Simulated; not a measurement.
## W2N(OH)2 MXene under W2NO2 MXene, AB: dipole of the cell against applied field, fitted and tested on a withheld row

System: W2N(OH)2 MXene under W2NO2 MXene, AB, 2 H, 4 O, 4 W and 2 N in the cell. Cell as run: a = 2.762, b = 2.762, c = 32.705 Å, angles 90.0, 90.0, 120.0°, 12 atoms. From the study “Stack of W2N(OH)2 MXene under W2NO2 MXene, shifted by a third of the diagonal in a perpendicular field”.

Method: plane-wave DFT, LDA, built-in PAW; response to a field along the normal, atoms held. The program's warnings: vacuum below Fermi, vacuum density over bound and xc potential rough in thin density. There is no gap over 0.03 eV, with or without the field. The first relaxation ran with spin and lost its moment, and the later runs have none; other magnetic states were not tried. Spin-orbit coupling is left out, which matters for the bands of elements this heavy.

Computed values, one withheld:

```csv
applied field (V/Å),dipole of the cell (e·Å)
-0.25,-0.3149
-0.03,-0.1747
0,-0.1554
0.03,-0.1362
0.15,-0.0587
0.25,?
```

**Question.** Choose a law, fit it, and give the withheld dipole of the cell (applied field = 0.25 V/Å).

**Law.** In a weak field the induced dipole is proportional to the field, so the points should lie on a straight line whose intercept is the permanent dipole. In symbols, p = c0 + c1 F, with dipole of the cell in e·Å.

**Fit.** Least squares on 5 rows: the means are -0.02 for F and -0.16798 for the value; the sums about the means are Sxx = 0.0848 and Sxy = 0.054277. So c1 = Sxy/Sxx = 0.640059 and c0 = -0.16798 − c1 × (-0.02) = -0.155179.

```csv
applied field (V/Å),computed,fit,computed − fit
-0.25,-0.3149,-0.31519,0.00029
-0.03,-0.1747,-0.17438,-0.00032
0,-0.1554,-0.15518,-0.00022
0.03,-0.1362,-0.13598,-0.00022
0.15,-0.0587,-0.05917,0.00047
```

The slope, 0.64 e Å²/V, is the response of the cell; times 14.40 eV Å it is a polarisability volume α of 9.22 Å³. Over the cell's area of 6.606 Å², 4πα/A = 17.5 Å, which in a slab model is d (1 − 1/ε).

**Prediction.** At applied field = 0.25 V/Å the law predicts 0.00484 e·Å. The computed value is 0.0063 e·Å, 0.00146 above the prediction. The row lies beyond the fitted rows, so this is an extrapolation. The miss is 4.6 times the rms residual of the fit, 0.00032.

So the prediction fails: the law follows the fitted rows but not this one.

Wall times in the study that this comes from, which may hold more runs than are used here (LDA, HW2NO2, 12 atoms, k-mesh 18×18×1, cutoff 420 eV), all on 4 threads of Arm Neoverse V2, shared host:

| run | runs | wall time |
| --- | --- | --- |
| SCF, bands and DOS | 2 | 47 to 61 s each |
| SCF and bands | 4 | 37 to 44 s each |

[Logs are printed without paths, hosts, clocks, repeated set-up lines and the standing remarks that a program may print on its own settings, such as how far it seeks lower states.]

[Hosts, paths, dates, database ids (printed as entryN), source tags and the programs' standing remarks are cut or masked in the printed files.]

[Maps of the electrostatic potential energy from the program leave out the sawtooth potential of an applied field or a dipole correction, so their vacuum need not be flat; planar profiles and work functions include it.]
